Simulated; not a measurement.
# SiSe2 monolayer (2H) under uniaxial strain along the armchair direction, normal to a, with the width clamped, part 2 of 2

Aim: how do the optical modes of SiSe2 monolayer (2H) shift and split under this strain?

DFT PBE, scalar-relativistic, plane waves, PAW; PAW set soft_1.

So far, highest optical mode at the zone centre (no LO-TO term) (cm⁻¹): step 5 (zone-centre response at rest) 356; step 7 (strain 5 %) 350.

**8. Relaxation of a member: uniaxial strain of -3 % along the armchair direction, normal to a, with the width clamped**

The cell takes a uniaxial strain of -3 % along the armchair direction, normal to a, with the width clamped. The cell is held, and the atoms relax in it.

Input file input.yaml:

```yaml
crystal:
  lattice:
    - [3.4359137026, 0.0, 0.0]
    - [-1.7179568513, 2.8863208951, 0.0]
    - [0.0, 0.0, 30.46]
  atoms:
    - { symbol: Si, position: [0.3328398805, 0.665679761, 0.3282994091] }
    - { symbol: Se, position: [0.6669133931, 0.3338267861, 0.3807706693] }
    - { symbol: Se, position: [0.6669133931, 0.3338267861, 0.2758281489] }
  periodic: [true, true, false]
kpoints:
  mp_grid: { grid: [15, 15, 1] }
hamiltonian:
  xc: pbe
  pseudopotentials: { kind: paw, paw: { folder: soft_1 } }
scf:
  occupations: { method: methfessel_paxton, width: 0.2 }
output:
  forces: true
  stress: true
  eigenvalues: true
relax:
  adjacent_minimum: "off"
  f_tol: 0.001
  max_steps: 60
```

The run is started by

```console
$ dft run input.yaml --threads 4 --pin off --max-ram 16384MiB --backend cpu --events-out ev --progress --plain --runs-dir out
```

It took 48 s on 4 threads of Arm Neoverse V1, shared host; peak memory 0.8 GiB.

No atom moved by 0.005 Å in the relaxation.

Numbers from this step:

| Item | Value |
| --- | --- |
| area per atom | 3.306 Å² |

The largest force component left is 0.13 meV/Å.

**9. Modes of this member: uniaxial strain of -3 % along the armchair direction, normal to a, with the width clamped**

The zone-centre modes follow for uniaxial strain of -3 % along the armchair direction, normal to a, with the width clamped.

input.yaml, the sections that differ from step 8:

```yaml
crystal:
  lattice:
    - [3.4359137026, 0.0, 0.0]
    - [-1.7179568513, 2.8863208951, 0.0]
    - [0.0, 0.0, 30.46]
  atoms:
    - { symbol: Si, position: [0.3324779776, 0.6649559552, 0.3282994091] }
    - { symbol: Se, position: [0.6670943445, 0.334188689, 0.3808879124] }
    - { symbol: Se, position: [0.6670943445, 0.334188689, 0.2757109058] }
  periodic: [true, true, false]
output:
  eigenvalues: true
phonons:
  method: dfpt
# kpoints, hamiltonian, scf: as in step 8
# relax: removed
```

Wall time 2.1 min (4 threads); peak memory 1.7 GiB; 8 min of CPU time.

Numbers from this step:

* sum-rule residual before enforcement: 1.55e-5 eV/Å²
* highest optical mode at the zone centre (no LO-TO term): 347.1 cm⁻¹
* lowest optical zone-centre mode: -96.47 cm⁻¹

Patterns of degenerate modes are one choice out of their space. Modes at Γ, with each element's share of the kinetic energy (negative means imaginary):

| mode | frequency (cm⁻¹) | symmetry | Si % | Se % |
| --- | --- | --- | --- | --- |
| 1 | -96.5 | A2 | 0 | 100 |
| 2 | -92.3 | B1 | 0 | 100 |
| 3 | 0.0 | acoustic | 15 | 85 |
| 4 | 0.0 | acoustic | 15 | 85 |
| 5 | 0.0 | acoustic | 15 | 85 |
| 6 | 203.1 | A1 | 5 | 95 |
| 7 | 204.8 | B2 | 85 | 15 |
| 8 | 219.8 | A1 | 80 | 20 |
| 9 | 347.1 | B1 | 85 | 15 |

The lowest optical mode is imaginary, 96.5i cm⁻¹, so the energy falls along it, and the highest lies at 347.1 cm⁻¹.

For the highest optical mode at the zone centre (no LO-TO term), step 5 gave 356 cm⁻¹; this run, with strain -3 %, gives 347 cm⁻¹ (-2 %).

**10. The series together**

The members are set side by side, also those not shown above.

Energies are extrapolated to zero smearing, and E0 is that at rest; imaginary frequencies occur in the series; the cell is clamped and the atoms are relaxed; all runs use 15×15×1 k points and Methfessel-Paxton smearing of 0.2 eV. State of the crystal along the series:

| strain (%) | E - E0 (meV/atom) |
| --- | --- |
| -3 | 8.707 |
| -2 | 3.852 |
| -1 | 0.965 |
| 0 | 0 |
| 1 | 0.8694 |
| 2 | 3.471 |
| 3 | 7.701 |
| 4 | 13.46 |
| 5 | 20.66 |

Optical modes are counted from below at rest and tracked from member to member by their patterns, and modes that stay within 0.3 cm⁻¹ of each other stand once; labels, where given, are those at rest, then, where named, those of the strained cell; imaginary frequencies occur in the series; the cell is clamped and the atoms are relaxed; all runs use 15×15×1 k points and Methfessel-Paxton smearing of 0.2 eV. Optical modes along the series:

| strain (%) | optical mode 1 E'' single part (cm⁻¹) | optical mode 2 E'' to A2 single part (cm⁻¹) | optical mode 3 E' to A1 single part (cm⁻¹) | optical mode 4 E' single part (cm⁻¹) | optical mode 5 A1' to A1 (cm⁻¹) | optical mode 6 A2'' (cm⁻¹) |
| --- | --- | --- | --- | --- | --- | --- |
| -3 | -92.33 | -96.47 | 219.8 | 204.8 | 203.1 | 347.1 |
| -2 | -97.69 | -100.7 | 215.2 | 203.9 | 207.3 | 351.5 |
| -1 | -102.4 | -104 | 208 | 203.1 | 213 | 354.4 |
| 0 | -106.7 | -106.7 | 202.1 | 202.1 | 216 | 355.9 |
| 1 | -110.7 | -108.8 | 194.9 | 201.1 | 218.5 | 356.2 |
| 2 | -114.4 | -110.6 | 186.9 | 200.2 | 220.6 | 355.8 |
| 3 | -118 | -111.9 | 177.9 | 199.7 | 222.4 | 354.5 |
| 4 | -121.5 | -112.9 | 168.3 | 199.3 | 224.3 | 352.5 |
| 5 | -124.9 | -113.7 | 157.8 | 199 | 226.4 | 349.7 |

Value and slope at zero strain of a cubic (a lower polynomial where under five rows exist) through the rows within 2 % of rest. Slopes at rest:

| mode | frequency (cm⁻¹) | shift per percent of strain (cm⁻¹) |
| --- | --- | --- |
| optical mode 3 E' to A1 single part | 201.8 | -6.37 |
| optical mode 4 E' single part | 202.1 | -1.02 |
| optical mode 5 A1' to A1 | 216.2 | 2.56 |
| optical mode 6 A2'' | 355.9 | 0.9 |

**11. What came out**

* members: 9
* highest optical mode at the zone centre (no LO-TO term), at rest: 355.9 cm⁻¹
* optical mode 3 E' to A1 single part, shift per percent: -6.37 cm⁻¹
* optical mode 4 E' single part, shift per percent: -1.02 cm⁻¹
* optical mode 5 A1' to A1, shift per percent: 2.56 cm⁻¹
* optical mode 6 A2'', shift per percent: 0.90 cm⁻¹

In words: The strain lowers the symmetry: the level at 202.1 cm⁻¹ splits, into 157.8 and 199.0 cm⁻¹ at +5 %. Within 2 % of rest optical mode 5 A1' to A1 and optical mode 6 A2'' bend away from a straight line, so a single slope holds only near rest. The fastest shift in the table of slopes is -6.4 cm⁻¹ for each percent (optical mode 3 E' to A1 single part). The width is clamped, so the contraction across the strain that a free sheet shows is left out. A mode is imaginary at strain (%) -3, -2, -1, 0, 1, 2, 3, 4 and 5, where this structure is not a minimum. The patterns mix along the series (least overlap between neighbouring members 0.59), so columns can swap where modes come close. These are harmonic frequencies at zero temperature: anharmonic shifts, linewidths and thermal expansion are left out. With no gap, or one that is small against the smearing, the frequencies hang on the k mesh and the smearing, most of all near Kohn anomalies. A semilocal functional can close a gap that the real compound would have, so the metallic treatment may be an artefact of the level. The starting cell was built on a prototype and not taken from a measurement. Only the zone centre was solved, so an instability at another wavevector cannot show here.

[Logs are printed without paths, hosts, clocks, repeated set-up lines and the standing remarks that a program may print on its own settings, such as how far it seeks lower states.]

[Hosts, paths, dates, database ids (printed as entryN), source tags and the programs' standing remarks are cut or masked in the printed files.]
